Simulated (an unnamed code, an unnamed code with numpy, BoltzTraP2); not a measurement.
# Carriers in TlAgBr2 (invented, CuAu-ordered zincblende type), part 2 of 2

Aim: where do the bands of TlAgBr2 (invented, CuAu-ordered zincblende type) have their extrema, how heavy are electrons and holes, and what Seebeck coefficient follows?

unnamed code; DFT PBE, scalar-relativistic, plane waves, PAW.

So far, gap on the ground-state mesh (eV): step 2 (a first look on a coarse mesh) 1.56; step 3 (rough relaxation) 2.22; step 4 (relaxation) 2.22; step 6 (band mesh and path) 2.22; step 7 (effective masses) 2.22.

## 8. Boltzmann transport at constant relaxation time

The bands are interpolated by star functions and summed on a fine mesh. With rigid bands and one relaxation time τ, the Seebeck coefficient is free of τ and the conductivities scale with it.

This step: DFT PBE, scalar-relativistic, plane waves, PAW (unnamed code with numpy post-processing).

Numbers from this step:

```yaml
hole_density_of_states_mass_at_300_k: 2.47 m_e, all valleys
electron_density_of_states_mass_at_300_k: 0.461 m_e, all valleys; rough where light
gap_used: 2.217 eV
```

Rigid bands, constant relaxation time; rows that the mesh does not resolve are left out; y agrees with x. Transport, by row, the first 40 of 48 rows:

| T (K) | doping (cm^-3, + holes) | mu - E_VBM (eV) | S x (uV/K) | S z (uV/K) | sigma/tau x (1/(Ω m s)) | sigma/tau z (1/(Ω m s)) | kappa_e/tau x (W/(m K s)) | kappa_e/tau z (W/(m K s)) | S² sigma/tau x (W/(m K² s)) | S² sigma/tau z (W/(m K² s)) | R_H, B along z (cm³/C) | Lorenz number (1e-8 V²/K²) | conductivity mass (m_e) | minority/majority carriers | mean S with tau ~ 1/DOS (uV/K) |
| --- | --- | --- | --- | --- | --- | --- | --- | --- | --- | --- | --- | --- | --- | --- | --- |
| 300 | -1.00e21 | 2.668 | -34.8 | -36.6 | 3.81e19 | 3.38e19 | 2.69e14 | 2.42e14 | 4.60e10 | 4.52e10 | -0.00476 | 2.36 | 0.769 | 1.50e-46 | -1.2 |
| 300 | -3.00e20 | 2.508 | -50.2 | -47.9 | 1.41e19 | 1.28e19 | 1.10e14 | 9.92e13 | 3.57e10 | 2.93e10 | -0.0197 | 2.59 | 0.618 | 2.40e-43 | 14.3 |
| 300 | -1.00e20 | 2.373 | -67.5 | -65.1 | 5.32e18 | 5.04e18 | 3.69e13 | 3.45e13 | 2.42e10 | 2.14e10 | -0.0615 | 2.3 | 0.539 | 1.30e-40 | -36.3 |
| 300 | -3.00e19 | 2.283 | -128.2 | -126.3 | 1.70e18 | 1.65e18 | 1.06e13 | 1.02e13 | 2.79e10 | 2.62e10 | -0.207 | 2.08 | 0.503 | 1.40e-38 | -86.7 |
| 300 | -1.00e19 | 2.235 | -205 | -203.5 | 5.81e17 | 5.66e17 | 3.41e12 | 3.27e12 | 2.44e10 | 2.35e10 | -0.624 | 1.94 | 0.489 | 2.80e-37 | -156.9 |
| 300 | -3.00e18 | 2.196 | -301.5 | -300.3 | 1.76e17 | 1.72e17 | 1.00e12 | 9.60e11 | 1.60e10 | 1.55e10 | -2.08 | 1.88 | 0.484 | 4.20e-36 | -250 |
| 300 | -1.00e18 | 2.165 | -394 | -392.8 | 5.89e16 | 5.75e16 | 3.31e11 | 3.18e11 | 9.14e9 | 8.87e9 | -6.25 | 1.86 | 0.482 | 4.10e-35 | -341.4 |
| 300 | -1.00e17 | 2.105 | -591.4 | -590.2 | 5.90e15 | 5.76e15 | 3.30e10 | 3.17e10 | 2.06e9 | 2.01e9 | -62.6 | 1.85 | 0.482 | 4.30e-33 | -538.3 |
| 300 | 1.00e17 | 0.1779 | 801.1 | 763.9 | 1.02e15 | 4.04e15 | 5.52e9 | 1.76e10 | 6.54e8 | 2.36e9 | 57.7 | 1.57 | 1.39 | 4.30e-33 | 751.9 |
| 300 | 1.00e18 | 0.1183 | 602.7 | 565.5 | 1.02e16 | 4.04e16 | 5.52e10 | 1.76e11 | 3.71e9 | 1.29e10 | 5.76 | 1.57 | 1.39 | 4.30e-35 | 553.5 |
| 300 | 3.00e18 | 0.0897 | 508 | 470.9 | 3.07e16 | 1.21e17 | 1.66e11 | 5.30e11 | 7.91e9 | 2.69e10 | 1.92 | 1.58 | 1.39 | 4.70e-36 | 458.9 |
| 300 | 1.00e19 | 0.0577 | 404.2 | 367.4 | 1.03e17 | 4.02e17 | 5.60e11 | 1.78e12 | 1.68e10 | 5.43e10 | 0.575 | 1.59 | 1.39 | 4.10e-37 | 355.4 |
| 300 | 3.00e19 | 0.0269 | 309.7 | 273.7 | 3.13e17 | 1.19e18 | 1.73e12 | 5.40e12 | 3.00e10 | 8.95e10 | 0.191 | 1.62 | 1.39 | 4.20e-38 | 261.4 |
| 300 | 1.00e20 | -0.0131 | 207.2 | 173.7 | 1.09e18 | 3.84e18 | 6.27e12 | 1.87e13 | 4.69e10 | 1.16e11 | 0.0567 | 1.73 | 1.4 | 2.70e-39 | 160.8 |
| 300 | 3.00e20 | -0.0673 | 121.7 | 92.8 | 3.56e18 | 1.04e19 | 2.23e13 | 5.86e13 | 5.27e10 | 8.97e10 | 0.0187 | 1.96 | 1.45 | 1.10e-40 | 79.1 |
| 300 | 1.00e21 | -0.1791 | 58.2 | 32.3 | 1.28e19 | 2.53e19 | 8.90e13 | 1.63e14 | 4.32e10 | 2.64e10 | 0.00559 | 2.24 | 1.66 | 4.30e-43 | 17.4 |
| 600 | -1.00e21 | 2.653 | -65.3 | -66.9 | 3.60e19 | 3.22e19 | 4.76e14 | 4.27e14 | 1.54e11 | 1.44e11 | -0.00445 | 2.21 | 0.812 | 1.20e-23 | 1.4 |
| 600 | -3.00e20 | 2.483 | -98.6 | -95.8 | 1.36e19 | 1.23e19 | 2.05e14 | 1.88e14 | 1.32e11 | 1.13e11 | -0.0193 | 2.52 | 0.643 | 1.10e-21 | -7.9 |
| 600 | -1.00e20 | 2.352 | -136.1 | -131.9 | 5.08e18 | 4.75e18 | 7.30e13 | 6.72e13 | 9.42e10 | 8.26e10 | -0.061 | 2.38 | 0.567 | 4.10e-20 | -68.9 |
| 600 | -3.00e19 | 2.249 | -213.1 | -209.2 | 1.61e18 | 1.53e18 | 2.10e13 | 1.94e13 | 7.31e10 | 6.70e10 | -0.206 | 2.15 | 0.534 | 9.90e-19 | -150.2 |
| 600 | -1.00e19 | 2.179 | -299.2 | -295.5 | 5.46e17 | 5.22e17 | 6.84e12 | 6.34e12 | 4.89e10 | 4.56e10 | -0.62 | 2.07 | 0.524 | 1.20e-17 | -235.8 |
| 600 | -3.00e18 | 2.112 | -399.8 | -396.2 | 1.65e17 | 1.58e17 | 2.03e12 | 1.89e12 | 2.64e10 | 2.48e10 | -2.07 | 2.03 | 0.52 | 1.40e-16 | -336 |
| 600 | -1.00e18 | 2.054 | -493.6 | -490 | 5.51e16 | 5.28e16 | 6.76e11 | 6.27e11 | 1.34e10 | 1.27e10 | -6.21 | 2.03 | 0.519 | 1.30e-15 | -429.6 |
| 600 | -1.00e17 | 1.934 | -691.6 | -688 | 5.51e15 | 5.29e15 | 6.75e10 | 6.27e10 | 2.64e9 | 2.50e9 | -62.1 | 2.02 | 0.518 | 1.30e-13 | -627.5 |
| 600 | 1.00e17 | 0.4006 | 877.8 | 832.5 | 1.15e15 | 3.31e15 | 1.27e10 | 2.50e10 | 8.88e8 | 2.29e9 | 56.6 | 1.5 | 1.51 | 1.30e-13 | 814.9 |
| 600 | 1.00e18 | 0.2815 | 679.4 | 634.1 | 1.15e16 | 3.31e16 | 1.27e11 | 2.50e11 | 5.32e9 | 1.33e10 | 5.66 | 1.5 | 1.51 | 1.30e-15 | 616.4 |
| 600 | 3.00e18 | 0.2245 | 584.8 | 539.5 | 3.46e16 | 9.91e16 | 3.81e11 | 7.51e11 | 1.18e10 | 2.88e10 | 1.89 | 1.5 | 1.51 | 1.50e-16 | 521.8 |
| 600 | 1.00e19 | 0.1616 | 481.1 | 435.9 | 1.15e17 | 3.30e17 | 1.27e12 | 2.50e12 | 2.67e10 | 6.26e10 | 0.565 | 1.5 | 1.51 | 1.30e-17 | 418.1 |
| 600 | 3.00e19 | 0.1029 | 386.7 | 341.6 | 3.48e17 | 9.80e17 | 3.86e12 | 7.52e12 | 5.20e10 | 1.14e11 | 0.188 | 1.51 | 1.51 | 1.40e-18 | 323.7 |
| 600 | 1.00e20 | 0.0341 | 284.2 | 239.4 | 1.17e18 | 3.18e18 | 1.32e13 | 2.51e13 | 9.48e10 | 1.82e11 | 0.0563 | 1.55 | 1.53 | 1.10e-19 | 221.1 |
| 600 | 3.00e20 | -0.0413 | 194.2 | 149.6 | 3.60e18 | 8.77e18 | 4.21e13 | 7.41e13 | 1.36e11 | 1.96e11 | 0.0187 | 1.65 | 1.59 | 8.50e-21 | 130.1 |
| 600 | 1.00e21 | -0.1606 | 111.1 | 62.7 | 1.20e19 | 2.18e19 | 1.50e14 | 2.07e14 | 1.49e11 | 8.55e10 | 0.00557 | 1.85 | 1.84 | 2.50e-22 | 39.7 |
| 900 | -1.00e21 | 2.626 | -91.7 | -90.9 | 3.30e19 | 2.96e19 | 6.00e14 | 5.22e14 | 2.78e11 | 2.45e11 | -0.00429 | 2 | 0.883 | 8.40e-16 | 0.4 |
| 900 | -3.00e20 | 2.446 | -141.6 | -138.9 | 1.25e19 | 1.14e19 | 2.59e14 | 2.35e14 | 2.52e11 | 2.19e11 | -0.0188 | 2.3 | 0.696 | 2.90e-14 | -36.2 |
| 900 | -1.00e20 | 2.31 | -198.3 | -193.9 | 4.67e18 | 4.31e18 | 9.84e13 | 9.01e13 | 1.83e11 | 1.62e11 | -0.0601 | 2.34 | 0.62 | 5.00e-13 | -105.2 |
| 900 | -3.00e19 | 2.19 | -283.5 | -278.8 | 1.47e18 | 1.38e18 | 3.02e13 | 2.77e13 | 1.18e11 | 1.07e11 | -0.204 | 2.27 | 0.588 | 7.70e-12 | -196.3 |
| 900 | -1.00e19 | 2.096 | -372.3 | -367.5 | 4.98e17 | 4.67e17 | 1.01e13 | 9.27e12 | 6.90e10 | 6.31e10 | -0.614 | 2.24 | 0.578 | 7.70e-11 | -286.6 |
| 900 | -3.00e18 | 2 | -473.9 | -469.1 | 1.50e17 | 1.41e17 | 3.03e12 | 2.78e12 | 3.37e10 | 3.11e10 | -2.05 | 2.23 | 0.574 | 8.90e-10 | -388.7 |
| 900 | -1.00e18 | 1.914 | -568 | -563.2 | 5.02e16 | 4.71e16 | 1.01e12 | 9.27e11 | 1.62e10 | 1.50e10 | -6.15 | 2.22 | 0.573 | 8.10e-9 | -482.9 |
| 900 | -1.00e17 | 1.735 | -766.1 | -761.3 | 5.02e15 | 4.72e15 | 1.01e11 | 9.27e10 | 2.95e9 | 2.73e9 | -61.5 | 2.22 | 0.573 | 8.20e-7 | -681.1 |

Mean of the diagonal. Table of Seebeck coefficient by p-type doping:

| p-type doping (cm^-3) | 300 K (μV/K) | 600 K (μV/K) | 900 K (μV/K) |
| --- | --- | --- | --- |
| 1.0e17 | 789 | 863 | 911 |
| 1.0e18 | 590 | 664 | 713 |
| 3.0e18 | 496 | 570 | 618 |
| 1.0e19 | 392 | 466 | 514 |
| 3.0e19 | 298 | 372 | 420 |
| 1.0e20 | 196 | 269 | 317 |
| 3.0e20 | 112 | 179 | 226 |
| 1.0e21 | 49.6 | 94.9 | 134 |

The density of states has structure finer than the step of the table below, so its rows give means over 0.1 eV, whole bins alone (the curve runs from -1.5 to 3.7 eV). Peaks (eV: height): -1.40: 7.70, -0.84: 7.49, -0.42: 9.30, 3.06: 7.32.

Table of density of states by energy, zero at the valence-band maximum; means over each step:

| energy (eV) | density of states (states/eV/cell) |
| --- | --- |
| -1.4 | 6.77 |
| -1.3 | 3.80 |
| -1.2 | 2.87 |
| -1.1 | 2.61 |
| -1.0 | 3.74 |
| -0.9 | 6.42 |
| -0.8 | 7.00 |
| -0.7 | 6.41 |
| -0.6 | 6.22 |
| -0.5 | 7.20 |
| -0.4 | 7.02 |
| -0.3 | 2.32 |
| -0.2 | 1.36 |
| -0.1 | 0.912 |
| 0.0 | 0.299 |
| 0.1 | 0 |
| 0.2 | 0 |
| 0.3 | 0 |
| 0.4 | 0 |
| 0.5 | 0 |
| 0.6 | 0 |
| 0.7 | 0 |
| 0.8 | 0 |
| 0.9 | 0 |
| 1.0 | 0 |
| 1.1 | 0 |
| 1.2 | 0 |
| 1.3 | 0 |
| 1.4 | 0 |
| 1.5 | 0 |
| 1.6 | 0 |
| 1.7 | 0 |
| 1.8 | 0 |
| 1.9 | 0 |
| 2.0 | 0 |
| 2.1 | 0 |
| 2.2 | 0.0142 |
| 2.3 | 0.105 |
| 2.4 | 0.181 |
| 2.5 | 0.331 |
| 2.6 | 0.746 |
| 2.7 | 1.24 |
| 2.8 | 1.63 |
| 2.9 | 2.72 |
| 3.0 | 5.34 |
| 3.1 | 4.72 |
| 3.2 | 1.88 |
| 3.3 | 1.48 |
| 3.4 | 1.43 |
| 3.5 | 1.47 |
| 3.6 | 1.89 |

Settings: bands on 12×12×8 points, 920 star functions (5 a point), sums on 72×72×50; no shift of the gap.

The thermal density-of-states mass of electrons, 0.46 mₑ, agrees with 0.45 mₑ from the curvature and the valley count.

## 9. The same bands in BoltzTraP2

BoltzTraP2 reads the same dense bands, as an independent check.

This step: DFT PBE, scalar-relativistic, plane waves, PAW; rigid bands, constant relaxation time (BoltzTraP2 26.3.1).

Launch:

```
$ btp2 -vv -n 2 interpolate -m 3 -e -0.11 -E 0.11 boltztrap.boltztrap
$ btp2 -vv -n 2 integrate interpolation.bt2 300:801:250
```

Run time: 3.1 s. Hardware: 2 threads of Arm Neoverse V2, shared host; peak memory 0.75 GiB; 3.2 s of CPU time.

Resolved: 1.6 or more steps of the interpolation mesh to the thermal or Fermi wavevector, and some 400 points in the thermal shell; interpolated between the rows of .condtens and .halltens to the stated doping; y agrees with x. Transport, by row:

| T (K) | doping (cm^-3, + holes) | mu - E_VBM (eV) | S x (uV/K) | S z (uV/K) | sigma/tau x (1/(Ω m s)) | sigma/tau z (1/(Ω m s)) | kappa_e/tau x (W/(m K s)) | kappa_e/tau z (W/(m K s)) | R_H xyz, B along z (cm³/C) | resolved by the mesh |
| --- | --- | --- | --- | --- | --- | --- | --- | --- | --- | --- |
| 300 | -1.00e21 | 2.668 | -37 | -35 | 3.89e19 | 3.44e19 | 2.58e14 | 2.35e14 | -0.00461 | no |
| 300 | -3.00e20 | 2.507 | -46.1 | -50.1 | 1.41e19 | 1.26e19 | 1.11e14 | 1.00e14 | -0.0198 | no |
| 300 | -1.00e20 | 2.372 | -69.1 | -64.1 | 5.31e18 | 4.85e18 | 3.63e13 | 3.67e13 | -0.0618 | no |
| 300 | -3.00e19 | 2.282 | -130.1 | -127.4 | 1.69e18 | 1.65e18 | 1.05e13 | 1.00e13 | -0.209 | no |
| 300 | -1.00e19 | 2.233 | -201 | -207.4 | 5.78e17 | 5.52e17 | 3.57e12 | 3.15e12 | -0.628 | no |
| 300 | -1.00e18 | 2.163 | -391.4 | -395.3 | 5.89e16 | 5.51e16 | 3.25e11 | 3.19e11 | -6.25 | no |
| 300 | 1.00e18 | 0.1204 | 606.1 | 559.4 | 9.53e15 | 4.09e16 | 5.30e10 | 1.82e11 | 6.32 | yes |
| 300 | 1.00e19 | 0.0598 | 407.8 | 361.4 | 9.62e16 | 4.06e17 | 5.38e11 | 1.83e12 | 0.629 | yes |
| 300 | 3.00e19 | 0.0287 | 313.3 | 267.9 | 2.94e17 | 1.20e18 | 1.66e12 | 5.59e12 | 0.208 | yes |
| 300 | 1.00e20 | -0.0117 | 210.6 | 169.3 | 1.05e18 | 3.82e18 | 6.01e12 | 1.96e13 | 0.0607 | yes |
| 300 | 3.00e20 | -0.0667 | 121.6 | 93.3 | 3.53e18 | 1.04e19 | 2.18e13 | 5.80e13 | 0.0192 | no |
| 300 | 1.00e21 | -0.1794 | 61.6 | 32.3 | 1.27e19 | 2.49e19 | 8.83e13 | 1.69e14 | 0.00558 | yes |
| 550 | -1.00e21 | 2.656 | -61.2 | -62.7 | 3.64e19 | 3.26e19 | 4.43e14 | 4.00e14 | -0.0045 | yes |
| 550 | -3.00e20 | 2.487 | -89.7 | -87.5 | 1.37e19 | 1.24e19 | 1.91e14 | 1.75e14 | -0.0194 | no |
| 550 | -1.00e20 | 2.356 | -124.6 | -120.7 | 5.13e18 | 4.79e18 | 6.70e13 | 6.21e13 | -0.0612 | no |
| 550 | -3.00e19 | 2.255 | -199.8 | -196.4 | 1.62e18 | 1.55e18 | 1.91e13 | 1.76e13 | -0.207 | yes |
| 550 | -1.00e19 | 2.189 | -284.6 | -283.1 | 5.51e17 | 5.26e17 | 6.25e12 | 5.69e12 | -0.623 | yes |
| 550 | -1.00e18 | 2.073 | -478.3 | -477.6 | 5.56e16 | 5.29e16 | 6.16e11 | 5.61e11 | -6.23 | yes |
| 550 | 1.00e18 | 0.2539 | 670.7 | 623 | 1.11e16 | 3.44e16 | 1.13e11 | 2.53e11 | 5.92 | yes |
| 550 | 1.00e19 | 0.1439 | 472.5 | 424.9 | 1.11e17 | 3.42e17 | 1.14e12 | 2.53e12 | 0.591 | yes |
| 550 | 3.00e19 | 0.0898 | 378 | 330.8 | 3.36e17 | 1.02e18 | 3.45e12 | 7.59e12 | 0.196 | yes |
| 550 | 1.00e20 | 0.0256 | 275 | 229.4 | 1.14e18 | 3.29e18 | 1.19e13 | 2.53e13 | 0.0582 | yes |
| 550 | 3.00e20 | -0.0466 | 184.5 | 141.5 | 3.57e18 | 9.05e18 | 3.89e13 | 7.45e13 | 0.019 | yes |
| 550 | 1.00e21 | -0.1649 | 103.9 | 57.8 | 1.22e19 | 2.24e19 | 1.43e14 | 2.06e14 | 0.00556 | yes |
| 800 | -1.00e21 | 2.636 | -83.5 | -83.4 | 3.40e19 | 3.05e19 | 5.68e14 | 5.00e14 | -0.00433 | yes |
| 800 | -3.00e20 | 2.459 | -127.4 | -124.9 | 1.29e19 | 1.17e19 | 2.46e14 | 2.25e14 | -0.019 | yes |
| 800 | -1.00e20 | 2.325 | -178.3 | -174.1 | 4.82e18 | 4.47e18 | 9.19e13 | 8.46e13 | -0.0604 | no |
| 800 | -3.00e19 | 2.212 | -260.7 | -256.5 | 1.52e18 | 1.43e18 | 2.77e13 | 2.55e13 | -0.205 | yes |
| 800 | -1.00e19 | 2.126 | -348.5 | -344.8 | 5.15e17 | 4.85e17 | 9.21e12 | 8.42e12 | -0.617 | yes |
| 800 | -1.00e18 | 1.962 | -543.7 | -540.2 | 5.19e16 | 4.89e16 | 9.18e11 | 8.38e11 | -6.18 | yes |
| 800 | 1.00e18 | 0.4051 | 716.4 | 661.8 | 1.13e16 | 2.81e16 | 1.62e11 | 2.54e11 | 5.77 | yes |
| 800 | 1.00e19 | 0.2457 | 518.2 | 463.6 | 1.13e17 | 2.80e17 | 1.62e12 | 2.54e12 | 0.577 | yes |
| 800 | 3.00e19 | 0.1684 | 423.8 | 369.3 | 3.40e17 | 8.33e17 | 4.90e12 | 7.60e12 | 0.192 | yes |
| 800 | 1.00e20 | 0.0799 | 321.1 | 266.8 | 1.14e18 | 2.70e18 | 1.65e13 | 2.51e13 | 0.0574 | yes |
| 800 | 3.00e20 | -0.0108 | 230 | 175.7 | 3.44e18 | 7.46e18 | 5.09e13 | 7.25e13 | 0.019 | yes |
| 800 | 1.00e21 | -0.1384 | 141.4 | 83.9 | 1.11e19 | 1.88e19 | 1.70e14 | 2.05e14 | 0.00564 | yes |

Where its mesh resolves the carriers it lies within 3 µV/K of the own sums, in the mean over directions.

## 10. Results

| Quantity | Value |
| --- | --- |
| gap | 2.217 eV, direct |
| valence-band maximum | Z |
| conduction-band minimum | Z |
| electron masses (mₑ) | 0.451, 0.451, 0.453 |
| hole masses along [100], from the top branch down (mₑ) |  |
| hole masses along [001], from the top branch down (mₑ) | 0.54 |
| Seebeck coefficient at 300 K, n-type 1e19 cm⁻³ (x, y, z) | -205, -205, -204 µV/K |
| Seebeck coefficient at 300 K, p-type 1e19 cm⁻³ (x, y, z) | 404, 404, 367 µV/K |

**Reading.** TlAgBr2 (invented, CuAu-ordered zincblende type) has a direct gap of 2.22 eV at this level, from Z to Z, with conductivity masses of 0.45 mₑ (from the curvature) for electrons and 1.4 mₑ (thermal average) for holes. The conduction valley is nearly isotropic. At 1e20 cm⁻³ and 300 K the power factor over τ is larger for holes, by a factor of 3.0; equal relaxation times are assumed, which favours heavy bands. BoltzTraP2 and the finer own interpolation differ by 0 µV/K in the median over 5 shared points, 2 at most. Between 1e17 and 1e18 cm⁻³ the Seebeck coefficient of holes falls by 198 µV/K, the (k/e) ln 10 = 198 µV/K a decade of a non-degenerate gas. At 300 K and 1e18 cm⁻³ the holes give a Lorenz number of 1.57e-8 V²/K², against 1.86e-8 for one parabolic band: bands that are flat along one direction or narrow against kT pull it down (1.49e-8 in two dimensions). Semilocal functionals usually give gaps that are too small, and light masses that are too light along with them. Spin–orbit coupling is left out, which can shift and split bands of the heavier elements. The structure was built on a prototype and is not known to exist; its stability against other structures was not tested.

[Launcher and loader lines and one remark on files are left out of these logs.]

[Logs are printed without paths, hosts, clocks, repeated set-up lines and the standing remarks that a program may print on its own settings, such as how far it seeks lower states.]

[Hosts, paths, dates, database ids (printed as entryN), source tags and the programs' standing remarks are cut or masked in the printed files.]
